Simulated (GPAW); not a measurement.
## Pd chain with one bond drawn out by 1.4 Å: current against bias, fitted and tested on a withheld row

System: Pd chain with one bond drawn out by 1.4 Å, 14 Pd in the cell. Cell as run: a = 9.000, b = 9.000, c = 36.400 Å, angles 90.0, 90.0, 90.0°, 14 atoms.

Method: GPAW LCAO, PAW setups; Landauer transmission from Green's functions with principal layers (ASE), zero bias; GPAW LCAO, PAW setups; Landauer transmission from Green's functions with principal layers (ASE), zero bias (GPAW 26.7.0). Settings shared by all rows: szp(dzp) basis, LDA, grid spacing 0.2 Å, smearing width 0.1 eV, energies (-3, 3, 0.075) eV, broadening 0.0001 eV, 1×1×2 SCF mesh, 9 k-points along the leads, period 12.5 Å, temperature 300 K, stretch 1.4 Å. The geometry was built from estimated bond lengths and not relaxed, so the numbers describe this model structure. The run had no spin polarisation, so a magnetic state, which chains and small molecules with open shells often have, wasn't tested. The currents use the zero-bias T(E) throughout, which holds only while the bias is small against the distance to the nearest feature. Within about eight thermal energies of the Fermi level ln T(E) bends sharply from one computed energy to the next, or the lead's channel count changes, so the thermal averages, above all the thermopower, rest on an interpolation that may be rough.

Current through one cell, from the zero-bias transmission. not self-consistent under bias; the bias window is split evenly.

The table, with one value held back:

| bias (V) | current (μA) |
| --- | --- |
| 0.1 | 4.50 |
| 0.2 | 8.78 |
| 0.5 | 19.92 |
| 1 | ? |
| 1.5 | 46.74 |
| 2 | 60.60 |

**Question.** Choose a law, fit it, and give the withheld current (bias = 1 V).

**Law.** With a transmission fixed at zero bias and a window split evenly, the current is odd in the bias: the first term is the conductance and the next ones follow the change of the transmission across the window. In symbols, I = c1 V + c3 V³ + c5 V⁵, with current in μA.

**Fit.** Least squares on 5 rows gives c1 = 42.135, c3 = -7.3582 and c5 = 1.1.

```csv
bias (V),computed,fit,computed − fit
0.1,4.50,4.206,0.294
0.2,8.78,8.368,0.412
0.5,19.92,20.182,-0.262
1.5,46.74,46.722,0.018
2,60.60,60.604,-0.004
```

In this fit the linear term is a conductance of 0.544 G₀ (G₀ = 77.48 μS).

**Prediction.** At bias = 1 V the law predicts 35.877 μA. The computed value is 33.50 μA, 2.377 below the prediction (6.6 % of it). The row lies between fitted rows, so this is an interpolation. The miss is 9.3 times the rms residual of the fit, 0.255.

So the prediction fails: the law follows the fitted rows but not this one.

Cost of the run (GPAW, transmission, LDA, LCAO, Pd, 14 atoms, k-mesh 1×1×2, basis szp(dzp), transverse mesh 1×1): 5.4 min of wall time on 2 threads of Intel Xeon Platinum 8259CL at 2.50GHz (Skylake/Cascade Lake), shared host.

[Logs are printed without paths, hosts, clocks, repeated set-up lines and the standing remarks that a program may print on its own settings, such as how far it seeks lower states.]

[Hosts, paths, dates, database ids (printed as entryN), source tags and the programs' standing remarks are cut or masked in the printed files.]
